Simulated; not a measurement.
# λ, α²F and ρ(T) of SrZnAg in the AlB2 type

The plan: relax SrZnAg in the AlB2 type, check its phonons, and, if the lattice is stable, compute its Eliashberg function and ρ(T).

Program: an electronic-structure code. Level of theory: DFT PBE, scalar-relativistic, plane waves, PAW; PAW set soft_1. Results are calculated unless marked as measured.

The structure was built from a prototype and need not be the compound's stable phase.

### 1. Set-up

Symmetry: P-6m2, No. 187, hexagonal system. Conventional cell: a = 4.598 Å, b = 4.598 Å, c = 4.828 Å, α = 90.00°, β = 90.00°, γ = 120.00°. Nearest to Sr lie 6 Zn at 3.59 Å and 6 Ag at 3.59 Å. Nearest to Zn lie 3 Ag at 2.65 Å and 6 Sr at 3.59 Å. Nearest to Ag lie 3 Zn at 2.65 Å and 6 Sr at 3.59 Å. Farther neighbours are not listed.

### 2. Relaxing cell and atoms

Lattice constant and positions set the bands and the force constants, so the cell is relaxed first.

input.yaml

```yaml
crystal:
  lattice:
    - [4.59843, 0.0, 0.0]
    - [-2.29921, 3.98235, 0.0]
    - [0.0, 0.0, 4.82835]
  atoms:
    - { symbol: Sr, position: [0.0, 0.0, 0.0] }
    - { symbol: Zn, position: [0.33333333, 0.66666667, 0.5] }
    - { symbol: Ag, position: [0.66666667, 0.33333333, 0.5] }
kpoints:
  mp_grid: { grid: [9, 9, 6] }
hamiltonian:
  xc: pbe
  pseudopotentials: { kind: paw, paw: { folder: soft_1 } }
scf:
  occupations: { method: gaussian, width: 0.1 }
output:
  forces: true
  stress: true
  eigenvalues: true
relax:
  adjacent_minimum: "off"
  f_tol: 0.005
  max_steps: 80
  cell: { stress_tol: 0.05 }
```

Launch:

```sh
$ dft run input.yaml --threads 4 --pin off --max-ram 12288MiB --backend cpu --events-out ev --progress --plain --runs-dir out
```

Numbers of over 12 decimals in the logs are rounded to 6 here.

What it wrote:

```text
Engine: dft, aarch64-unknown-linux-gnu
Pseudopotentials: kind: paw
Pseudopotential: Sr, paw, valence charge 10, recommended cutoff 420 eV (normal), soft_1/Sr.paw
Pseudopotential: Zn, paw, valence charge 12, recommended cutoff 420 eV (normal), soft_1/Zn.paw
Pseudopotential: Ag, paw, valence charge 19, recommended cutoff 420 eV (normal), soft_1/Ag.paw
Functional definition: PBE
  parameter kappa = 0.804
  parameter beta = 0.066725
  exchange = pbe_x(kappa = kappa, mu = beta*pi^2/3)
  correlation = pbe_c(beta = beta)
Crystal: 3 atoms, lattice volume = 88.419 Å³
Basis set: ecut = 420 eV, 1727 PW (Γ), exchange–correlation on 64×64×72 points (8 copies of the dense FFT grid, shifted against one another)
Bands: 25, of which v1, the nominal top of the filled ones, is band 21 counted from 1 (20 counted from 0)
Symmetry: 12 space group operations
Space group: P-6m2 (ITA 187), of the structure as read, at distance tolerance 4.5e-5 Å
k-points: 48 of 486 (time reversal used)
Non-local potential: Sr, projectors of the file, l = 0: 3, l = 1: 2, l = 2: 2
Non-local potential: Zn, projectors of the file, l = 0: 2, l = 1: 2, l = 2: 3, l = 3: 1
Non-local potential: Ag, projectors of the file, l = 0: 3, l = 1: 2, l = 2: 2, l = 3: 1
PAW form: soft (Blöchl's): semilocal exchange-correlation on the pseudo side does not see the compensation charge
PAW one-centre angular grid: Sr, 110 points (default); XC on 64 Gauss nodes
PAW one-centre angular grid: Zn, 590 points (default); XC on 64 Gauss nodes
PAW one-centre angular grid: Ag, 590 points (default); XC on 64 Gauss nodes
Initial density: superposition of atomic densities (chi_scale 0.1, normalization cell, long waves kept (reshape's long-wave potential 0.00 eV rms))
Initial wavefunctions: pseudopotential atomic-orbital guess
Functional: x = pbe(κ = 0.804, μ = 0.219515), c = pbe(β = 0.066725)
SCF iter   1: F=—  HF=-14457.821000 eV  |F-HF|=—  |Δ(HF+E_count)|=         —  Δρ=1.20e-1  dr2=1.97e1  ethr=3.10e-3  ⟨swp⟩=8.1  Hψ=6668  notcnv=0
preconditioner: auto → Kerker (q_TF=auto, 2.400 Å⁻¹)  [metal: Δε(μ)=0.020 eV  Ē_g=8.663 eV  σ=0.100 eV  W_gap=0.11  n_scr=20 (ndim 8)  ℏωp=22.0 eV  f_vac=0.000  D(μ)=2.86/eV (n_scr^D=20)]
SCF iter   2: F=—  HF=-14455.613780 eV  |F-HF|=—  |Δ(HF+E_count)|=    2.21e0  Δρ=4.99e-2  dr2=4.42e0  ethr=3.10e-3  ⟨swp⟩=2.8  Hψ=2794  notcnv=0  defer=18
SCF iter   3: F=—  HF=-14454.876914 eV  |F-HF|=—  |Δ(HF+E_count)|=   7.37e-1  Δρ=1.98e-2  dr2=7.67e-1  ethr=3.10e-3  ⟨swp⟩=3.3  Hψ=2321  notcnv=0  defer=18
SCF iter   4: F=—  HF=-14454.715714 eV  |F-HF|=—  |Δ(HF+E_count)|=   1.61e-1  Δρ=1.11e-2  dr2=2.19e-1  ethr=1.87e-3  ⟨swp⟩=2.4  Hψ=2406  notcnv=0  defer=19
SCF iter   5: F=—  HF=-14454.650267 eV  |F-HF|=—  |Δ(HF+E_count)|=   6.54e-2  Δρ=3.35e-3  dr2=1.53e-2  ethr=5.35e-4  ⟨swp⟩=2.3  Hψ=2015  notcnv=0  defer=19
SCF iter   6: F=—  HF=-14454.646493 eV  |F-HF|=—  |Δ(HF+E_count)|=   3.77e-3  Δρ=1.32e-3  dr2=1.22e-3  ethr=3.74e-5  ⟨swp⟩=2.2  Hψ=1773  notcnv=0  defer=18
SCF iter   7: F=—  HF=-14454.646826 eV  |F-HF|=—  |Δ(HF+E_count)|=   3.34e-4  Δρ=3.49e-4  dr2=1.87e-4  ethr=2.98e-6  ⟨swp⟩=2.0  Hψ=1544  notcnv=0  defer=18
SCF iter   8: F=—  HF=-14454.646795 eV  |F-HF|=—  |Δ(HF+E_count)|=   3.15e-5  Δρ=1.07e-4  dr2=1.05e-5  ethr=4.55e-7  ⟨swp⟩=2.0  Hψ=1771  notcnv=0  defer=18
SCF iter   9: F=—  HF=-14454.646799 eV  |F-HF|=—  |Δ(HF+E_count)|=   3.86e-6  Δρ=2.27e-5  dr2=7.02e-7  ethr=2.55e-8  ⟨swp⟩=2.5  Hψ=1936  notcnv=0  defer=18
SCF iter  10: F=-14454.646799 eV  HF=-14454.646799 eV  |F-HF|=1.76e-8  |Δ(HF+E_count)|=   1.73e-7  Δρ=1.04e-5  dr2=9.27e-8  ethr=2.44e-10  ⟨swp⟩=10.6  Hψ=6951  notcnv=0
SCF 1 converged in 10 iterations: F = -14454.646799 eV  dr2 = 9.27e-8
  greatest PAW one-centre occupation: 1.001 electrons in one spin orbital (limit 2), on the Ag atom at site 2 (counted from 0), in its partial waves of l = 0
relax step   1: F+E_penalty+E_count = -14454.64679893 eV  Δ(F+E_penalty+E_count) = +0.000e0 eV  max|allowed force component| = 4.934e-17 eV/Å  Δτ_max = 0.0000 Å  P = -2.171 GPa  Ω = 88.419 Å³  (10 SCF iters, dr2 threshold 1.00e-7 eV, accepted)
Crystal: 3 atoms, lattice volume = 83.678 Å³
Basis set: ecut = 420 eV, 1653 PW (Γ), exchange–correlation on 64×64×72 points (8 copies of the dense FFT grid, shifted against one another)
Initial density: handed on by an earlier stage of this run
Initial wavefunctions: those handed on with the density
iter 1 solved again at ethr=1.13e-4 eV; its pass at ethr=3.10e-3 eV (dr2=4.65e-2 eV) is discarded
SCF iter   1: F=—  HF=-14454.719522 eV  |F-HF|=—  |Δ(HF+E_count)|=         —  Δρ=5.58e-3  dr2=4.74e-2  ethr=1.13e-4  ⟨swp⟩=2.0  Hψ=6640  notcnv=0
preconditioner: auto → Kerker (q_TF=auto, 2.422 Å⁻¹)  [metal: Δε(μ)=0.025 eV  Ē_g=10.073 eV  σ=0.100 eV  W_gap=0.14  n_scr=20 (ndim 8)  ℏωp=22.6 eV  f_vac=0.000  D(μ)=1.70/eV (n_scr^D=8)]
SCF iter   2: F=—  HF=-14454.709503 eV  |F-HF|=—  |Δ(HF+E_count)|=   1.00e-2  Δρ=2.06e-3  dr2=7.00e-3  ethr=1.13e-4  ⟨swp⟩=2.5  Hψ=1889  notcnv=0
SCF iter   3: F=—  HF=-14454.707818 eV  |F-HF|=—  |Δ(HF+E_count)|=   1.68e-3  Δρ=1.22e-3  dr2=2.87e-3  ethr=1.71e-5  ⟨swp⟩=2.3  Hψ=1712  notcnv=0
SCF iter   4: F=—  HF=-14454.707089 eV  |F-HF|=—  |Δ(HF+E_count)|=   7.29e-4  Δρ=1.10e-3  dr2=6.85e-4  ethr=7.01e-6  ⟨swp⟩=2.0  Hψ=1811  notcnv=0
SCF iter   5: F=—  HF=-14454.706789 eV  |F-HF|=—  |Δ(HF+E_count)|=   3.00e-4  Δρ=2.80e-4  dr2=8.95e-5  ethr=1.67e-6  ⟨swp⟩=2.0  Hψ=1862  notcnv=0
SCF iter   6: F=—  HF=-14454.706769 eV  |F-HF|=—  |Δ(HF+E_count)|=   2.00e-5  Δρ=8.63e-5  dr2=6.17e-6  ethr=2.18e-7  ⟨swp⟩=2.2  Hψ=2005  notcnv=0
SCF iter   7: F=—  HF=-14454.706770 eV  |F-HF|=—  |Δ(HF+E_count)|=   5.44e-7  Δρ=2.24e-5  dr2=4.22e-7  ethr=1.50e-8  ⟨swp⟩=2.1  Hψ=1933  notcnv=0
SCF iter   8: F=-14454.706770 eV  HF=-14454.706770 eV  |F-HF|=6.55e-10  |Δ(HF+E_count)|=   3.10e-8  Δρ=3.94e-6  dr2=2.55e-8  ethr=7.32e-10  ⟨swp⟩=7.8  Hψ=5665  notcnv=0
SCF 2 converged in 8 iterations: F = -14454.706770 eV  dr2 = 2.55e-8
relax step   2: F+E_penalty+E_count = -14454.70676998 eV  Δ(F+E_penalty+E_count) = -5.997e-2 eV  max|allowed force component| = 1.388e-16 eV/Å  Δτ_max = 0.0000 Å  P = -0.713 GPa  Ω = 83.678 Å³  energy of the carried Pulay correction = +1.288e-3 eV  (8 SCF iters, dr2 threshold 3.00e-7 eV, accepted)
Crystal: 3 atoms, lattice volume = 79.905 Å³
Basis set: ecut = 420 eV, 1557 PW (Γ), exchange–correlation on 64×64×72 points (8 copies of the dense FFT grid, shifted against one another)
iter 1 solved again at ethr=7.41e-5 eV; its pass at ethr=3.10e-3 eV (dr2=3.04e-2 eV) is discarded
SCF iter   1: F=—  HF=-14454.742600 eV  |F-HF|=—  |Δ(HF+E_count)|=         —  Δρ=4.82e-3  dr2=3.10e-2  ethr=7.41e-5  ⟨swp⟩=1.8  Hψ=7458  notcnv=0
preconditioner: auto → Kerker (q_TF=auto, 2.441 Å⁻¹)  [metal: Δε(μ)=0.023 eV  Ē_g=10.193 eV  σ=0.100 eV  W_gap=0.13  n_scr=20 (ndim 8)  ℏωp=23.1 eV  f_vac=0.000  D(μ)=2.35/eV (n_scr^D=20)]
SCF iter   2: F=—  HF=-14454.735820 eV  |F-HF|=—  |Δ(HF+E_count)|=   6.78e-3  Δρ=1.94e-3  dr2=5.10e-3  ethr=7.41e-5  ⟨swp⟩=2.4  Hψ=1781  notcnv=0
SCF iter   3: F=—  HF=-14454.734590 eV  |F-HF|=—  |Δ(HF+E_count)|=   1.23e-3  Δρ=1.11e-3  dr2=1.91e-3  ethr=1.24e-5  ⟨swp⟩=2.1  Hψ=1742  notcnv=0
SCF iter   4: F=—  HF=-14454.734135 eV  |F-HF|=—  |Δ(HF+E_count)|=   4.56e-4  Δρ=1.02e-3  dr2=5.33e-4  ethr=4.67e-6  ⟨swp⟩=2.0  Hψ=1797  notcnv=0
SCF iter   5: F=—  HF=-14454.733917 eV  |F-HF|=—  |Δ(HF+E_count)|=   2.17e-4  Δρ=2.49e-4  dr2=6.55e-5  ethr=1.30e-6  ⟨swp⟩=2.2  Hψ=1832  notcnv=0
SCF iter   6: F=—  HF=-14454.733920 eV  |F-HF|=—  |Δ(HF+E_count)|=   2.36e-6  Δρ=8.20e-5  dr2=4.83e-6  ethr=1.60e-7  ⟨swp⟩=2.2  Hψ=1974  notcnv=0
SCF iter   7: F=-14454.733920 eV  HF=-14454.733920 eV  |F-HF|=3.99e-8  |Δ(HF+E_count)|=   4.26e-7  Δρ=1.34e-5  dr2=1.82e-7  ethr=7.32e-10  ⟨swp⟩=7.3  Hψ=7685  notcnv=0
SCF 3 converged in 7 iterations: F = -14454.733920 eV  dr2 = 1.82e-7
relax step   3: F+E_penalty+E_count = -14454.73392003 eV  Δ(F+E_penalty+E_count) = -2.715e-2 eV  max|allowed force component| = 7.093e-17 eV/Å  Δτ_max = 0.0000 Å  P = +0.575 GPa  Ω = 79.905 Å³  energy of the carried Pulay correction = +2.374e-3 eV  (7 SCF iters, dr2 threshold 3.00e-7 eV, accepted)
[...]
relax step   4: F+E_penalty+E_count = -14454.75475252 eV  Δ(F+E_penalty+E_count) = -2.083e-2 eV  max|allowed force component| = 9.560e-17 eV/Å  Δτ_max = 0.0000 Å  P = +1.172 GPa  Ω = 77.503 Å³  energy of the carried Pulay correction = +3.061e-3 eV  (7 SCF iters, dr2 threshold 3.00e-7 eV, accepted)
[...]
relax step   5: F+E_penalty+E_count = -14454.76129451 eV  Δ(F+E_penalty+E_count) = -6.542e-3 eV  max|allowed force component| = 7.235e-17 eV/Å  Δτ_max = 0.0000 Å  P = +0.367 GPa  Ω = 79.043 Å³  energy of the carried Pulay correction = +2.551e-3 eV  (7 SCF iters, dr2 threshold 3.00e-7 eV, accepted)
[...]
relax step   6: F+E_penalty+E_count = -14454.76212566 eV  Δ(F+E_penalty+E_count) = -8.312e-4 eV  max|allowed force component| = 9.714e-17 eV/Å  Δτ_max = 0.0000 Å  P = +0.025 GPa  Ω = 79.653 Å³  energy of the carried Pulay correction = +2.346e-3 eV  (6 SCF iters, dr2 threshold 3.00e-7 eV, accepted)
Basis set: ecut = 420 eV, 1545 PW (Γ), exchange–correlation on 64×64×60 points (8 copies of the dense FFT grid, shifted against one another)
Initial wavefunctions: pseudopotential atomic-orbital guess (no wavefunctions were taken with the density)
iter 1 solved again at ethr=2.51e-6 eV; its pass at ethr=3.10e-3 eV (dr2=1.03e-3 eV) is discarded
SCF iter   1: F=—  HF=-14454.760362 eV  |F-HF|=—  |Δ(HF+E_count)|=         —  Δρ=2.72e-4  dr2=1.12e-5  ethr=2.51e-6  ⟨swp⟩=3.2  Hψ=9613  notcnv=0
preconditioner: auto → Kerker (q_TF=auto, 2.442 Å⁻¹)  [metal: Δε(μ)=0.034 eV  Ē_g=10.232 eV  σ=0.100 eV  W_gap=0.19  n_scr=20 (ndim 8)  ℏωp=23.2 eV  f_vac=0.000  D(μ)=2.21/eV (n_scr^D=20)]
SCF iter   2: F=—  HF=-14454.760457 eV  |F-HF|=—  |Δ(HF+E_count)|=   9.56e-5  Δρ=2.55e-4  dr2=2.04e-5  ethr=2.72e-8  ⟨swp⟩=2.0  Hψ=1890  notcnv=0
SCF iter   3: F=—  HF=-14454.760486 eV  |F-HF|=—  |Δ(HF+E_count)|=   2.90e-5  Δρ=4.72e-5  dr2=4.60e-7  ethr=2.72e-8  ⟨swp⟩=2.0  Hψ=1542  notcnv=0
SCF iter   4: F=—  HF=-14454.760491 eV  |F-HF|=—  |Δ(HF+E_count)|=   5.08e-6  Δρ=1.54e-5  dr2=1.22e-7  ethr=1.12e-9  ⟨swp⟩=2.0  Hψ=1801  notcnv=0
SCF iter   5: F=—  HF=-14454.760492 eV  |F-HF|=—  |Δ(HF+E_count)|=   1.34e-7  Δρ=9.96e-6  dr2=3.37e-8  ethr=2.97e-10  ⟨swp⟩=2.0  Hψ=2134  notcnv=0
SCF iter   6: F=—  HF=-14454.760492 eV  |F-HF|=—  |Δ(HF+E_count)|=   2.54e-8  Δρ=2.27e-6  dr2=2.62e-9  ethr=8.22e-11  ⟨swp⟩=2.0  Hψ=1756  notcnv=0
SCF iter   7: F=—  HF=-14454.760492 eV  |F-HF|=—  |Δ(HF+E_count)|=   5.13e-9  Δρ=4.27e-7  dr2=3.17e-10  ethr=6.39e-12  ⟨swp⟩=2.0  Hψ=1588  notcnv=0
SCF iter   8: F=-14454.760492 eV  HF=-14454.760492 eV  |F-HF|=3.64e-12  |Δ(HF+E_count)|=  2.18e-11  Δρ=1.13e-7  dr2=1.86e-11  ethr=1.00e-12  ⟨swp⟩=5.4  Hψ=6931  notcnv=0
SCF 7 converged in 8 iterations: F = -14454.760492 eV  dr2 = 1.86e-11
  greatest PAW one-centre occupation: 1.002 electrons in one spin orbital (limit 2), on the Ag atom at site 2 (counted from 0), in its partial waves of l = 0
relax step   7: F+E_penalty+E_count = -14454.76049161 eV  Δ(F+E_penalty+E_count) = +1.634e-3 eV  max|allowed force component| = 8.481e-17 eV/Å  Δτ_max = 0.0000 Å  P = +0.006 GPa  Ω = 79.653 Å³  stress off target by 4.72e-2 GPa  SCF on the basis re-selected at this cell (its energy is not comparable with the rows above)  (8 SCF iters)
basis re-selected at this cell: Δ(F+E_penalty+E_count) = +1.634e-3 eV, ΔP = -0.019 GPa vs the last step (what re-selecting the basis moved, of the pressure what is left beyond the Pulay correction that the steps carried, after the strain that the cell walked since its last selection, with what the two solves' SCF thresholds leave and, on support functions, any second-order correction that the steps lacked; it is no measure of the basis error at this ecutwfc). The dense FFT grid was sized anew with the basis: this SCF ran on 32×32×30 points, the steps before it on 32×32×36, so part of this shift can come from that change (see relax.cell in the input reference). [rest of the remark cut]
SCF converged after 8 iterations
Free energy (F): -14454.760492 eV
Harris-Foulkes:  -14454.760492 eV  (|F-HF|=3.64e-12)
Internal energy: -14454.749451 eV  (E = F + TS)
E sigma→0 (E₀):  -14454.754971 eV
Entropy (-TS):   -0.011041 eV (-3.680 meV/atom)
Fermi energy:    9.186992 eV
--- Per-component energies (eV) ---
  E_band       = -453.557234
  E_kinetic    = 846.199522
  E_local      = -5969.483348  (includes V_loc(G=0)·N_el)
  E_nonlocal   = 1081.014501
  E_hartree    = 2477.367878
  E_xc         = -411.946450
  E_vxc        = -406.669053  (∫ρ·V_xc dr)
  E_paw        = -8541.116877  (= ΣΔE_a)
  E_vpaw       = -959.354807  (= ΣTr[D̂ρ^β])
  E_aug_tail   = 0.000104  (compensation charges beyond the density's cutoff)
  E_ewald      = -3936.784781
  E_smearing   = -0.011041  (= −TS)
  E_closure    = 0.000000  (closes the sum)
  Σ components = -14454.760492   (vs F -14454.760492, Δ=0.00e0)
--- Forces (eV/Å), atoms counted from 1 ---
  atom   1  Sr     0.00000000     0.00000000     0.00000000
  atom   2  Zn     0.00000000     0.00000000     0.00000000
  atom   3  Ag     0.00000000    -0.00000000    -0.00000000
  max |Σ_I F_I| component: 7.86e-17 eV/Å
--- Stress (GPa, compression-positive) ---
        0.032432       0.000000      -0.000000
        0.000000       0.032432       0.000000
       -0.000000       0.000000      -0.047217
  P = ⅓ Tr σ = 0.0059 GPa (0.059 kbar)
--- Band table (eV; the first three rows and the last of 48) ---
  k-point 0: bands = [... 17 lower, 4.5739, 4.5739, 10.2732, 10.2732, 10.7914, 11.5584, 12.3904, 13.7682]
  k-point 1: bands = [... 17 lower, 4.5561, 4.5561, 9.5538, 10.5475, 10.5475, 11.9031, 12.8072, 12.9307]
  k-point 2: bands = [... 17 lower, 4.5155, 4.8481, 7.7100, 11.3302, 11.3302, 12.2052, 12.2052, 12.9065]
  k-point 47: bands = [... 17 lower, 4.6842, 6.1073, 6.7440, 9.0209, 9.2461, 9.6474, 13.0000, 14.5288]
--- Relaxed structure (6 steps of the walk, 6 accepted, 1 SCFs on fresh bases) ---
  F+E_penalty+E_count = -14454.76049161 eV   max|allowed force component| = 8.481e-17 eV/Å   (the final SCF, on the basis selected at the relaxed cell)
  cell:  # Å, volume = 79.6525 Å³
    - [4.664154, -2.9280134334254673e-6, 9.365511957075379e-18]
    - [-2.332074, 4.039277, -4.682750886843122e-18]
    - [9.833793386476277e-18, 0, 4.227886]
  atoms:
    - { symbol: Sr, position: [0, 0, 0] }
    - { symbol: Zn, position: [0.333333, 0.666667, 0.500000] }
    - { symbol: Ag, position: [0.666667, 0.333333, 0.500000] }
```

It took 30 s on 4 threads of Arm Neoverse V1, shared host; peak memory 0.51 GiB.

Relaxation path:

```
step  energy less that of the first step (eV)  largest force component (eV/Å)  pressure (GPa)  volume (Å³)
   1                                   0.0000                          0.0000           -2.17        88.42
   2                                  -0.0600                          0.0000           -0.71        83.68
   3                                  -0.0871                          0.0000            0.57        79.90
   4                                  -0.1080                          0.0000            1.17        77.50
   5                                  -0.1145                          0.0000            0.37        79.04
   6                                  -0.1153                          0.0000            0.03        79.65
  7*                                  -0.1137                          0.0000            0.01        79.65
```

Relaxation steps marked * repeat the geometry before them on a plane-wave basis chosen anew for their cell, so energy and pressure can jump there.

The run keeps the 12 symmetry operations that it works with, so distortions that break them were not tested.

```
     cell as run  before  after   change
           a (Å)   4.598  4.664   +1.4 %
           b (Å)   4.598  4.664   +1.4 %
           c (Å)   4.828  4.228  -12.4 %
volume (Å³/atom)   29.47  26.55   -9.9 %
```

The relaxed structure:

```xyz
3
Lattice="4.6642 0.0000 0.0000 -2.3321 4.0393 0.0000 0.0000 0.0000 4.2279" Properties=species:S:1:pos:R:3 pbc="T T T"
Sr    0.0000    0.0000    0.0000
Zn    0.0000    2.6929    2.1139
Ag    2.3321    1.3464    2.1139
```

This step gave:

| Item | Value |
| --- | --- |
| pressure | 0.005882 GPa |
| volume per atom | 26.55 Å³/atom |
| metallic on mesh | yes |
| gap on the k-mesh | 0 eV |

The largest force is now zero by symmetry and the largest stress component 0.047 GPa.

### 3. Relaxation

The cell moved far, so the relaxation is started again from the new cell to confirm it.

input.yaml, the sections that differ from step 2:

```yaml
crystal:
  lattice:
    - [4.6641539337, -2.928e-06, 0.0]
    - [-2.3320744311, 4.0392772578, 0.0]
    - [0.0, 0.0, 4.2278858466]
  atoms:
    - { symbol: Sr, position: [0.0, 0.0, 0.0] }
    - { symbol: Zn, position: [0.3333333333, 0.6666666667, 0.5] }
    - { symbol: Ag, position: [0.6666666667, 0.3333333333, 0.5] }
kpoints:
  mp_grid: { grid: [9, 9, 8] }
# hamiltonian, scf, output, relax: as in step 2
```

What it wrote:

```text
[the first part of the log is left out]
  E_vxc        = -406.605159  (∫ρ·V_xc dr)
  E_paw        = -8541.104114  (= ΣΔE_a)
  E_vpaw       = -959.333902  (= ΣTr[D̂ρ^β])
  E_aug_tail   = 0.000104  (compensation charges beyond the density's cutoff)
  E_ewald      = -3910.476679
  E_smearing   = -0.010030  (= −TS)
  E_closure    = -0.000000  (closes the sum)
  Σ components = -14454.753409   (vs F -14454.753409, Δ=0.00e0)
[...]
--- Stress (GPa, compression-positive) ---
        0.001632       0.000000       0.000000
       -0.000000       0.001632       0.000000
        0.000000       0.000000       0.001105
  P = ⅓ Tr σ = 0.0015 GPa (0.015 kbar)
--- Band table (eV; the first three rows and the last of 60) ---
[...]
--- Relaxed structure (5 steps of the walk, 5 accepted, 1 SCFs on fresh bases) ---
[...]
cell:  # Å, volume = 80.2712 Å³
    - [4.628100, -2.905382249364846e-6, 0.0]
    - [-2.314047, 4.008053, 0.0]
    - [0.0, 0.0, 4.327364]
  atoms:
    - { symbol: Sr, position: [0, 0, 0.0] }
    - { symbol: Zn, position: [0.333333, 0.666667, 0.5] }
    - { symbol: Ag, position: [0.666667, 0.333333, 0.5] }
```

The job ended after 28 s (4 threads; peak memory 0.5 GiB; 1.8 min of CPU time).

Relaxation path:

| step | energy less that of the first step (eV) | largest force component (eV/Å) | pressure (GPa) | volume (Å³) |
| --- | --- | --- | --- | --- |
| 1 | 0.0000 | 0.0000 | 0.04 | 79.65 |
| 2 | -0.0020 | 0.0000 | 0.02 | 79.87 |
| 3 | -0.0030 | 0.0000 | 0.07 | 80.34 |
| 4 | -0.0036 | 0.0000 | -0.07 | 80.39 |
| 5 | -0.0037 | 0.0000 | 0.00 | 80.27 |
| 6 | -0.0038 | 0.0000 | 0.00 | 80.27 |

The log counts 1 steps on a newly chosen plane-wave basis, not all of them marked here; energy and pressure can jump at such steps.

```csv
"conventional cell, symmetrised",before,after,change
a (Å),4.664,4.628,-0.8 %
b (Å),4.664,4.628,-0.8 %
c (Å),4.228,4.327,+2.4 %
volume (Å³/atom),26.55,26.76,+0.8 %
```

Final coordinates:

```xyz
3
Lattice="4.6281 0.0000 0.0000 -2.3140 4.0081 0.0000 0.0000 0.0000 4.3274" Properties=species:S:1:pos:R:3 pbc="T T T"
Sr    0.0000    0.0000    0.0000
Zn    0.0000    2.6720    2.1637
Ag    2.3141    1.3360    2.1637
```

This step gave:

```
pressure        : 0.001456 GPa
volume per atom : 26.76 Å³/atom
```

The largest force is now zero by symmetry and the largest stress component 0.0016 GPa.

(Part 1 of 4 ends here.)

[Logs are printed without paths, hosts, clocks, repeated set-up lines and the standing remarks that a program may print on its own settings, such as how far it seeks lower states.]

[Hosts, paths, dates, database ids (printed as entryN), source tags and the programs' standing remarks are cut or masked in the printed files.]
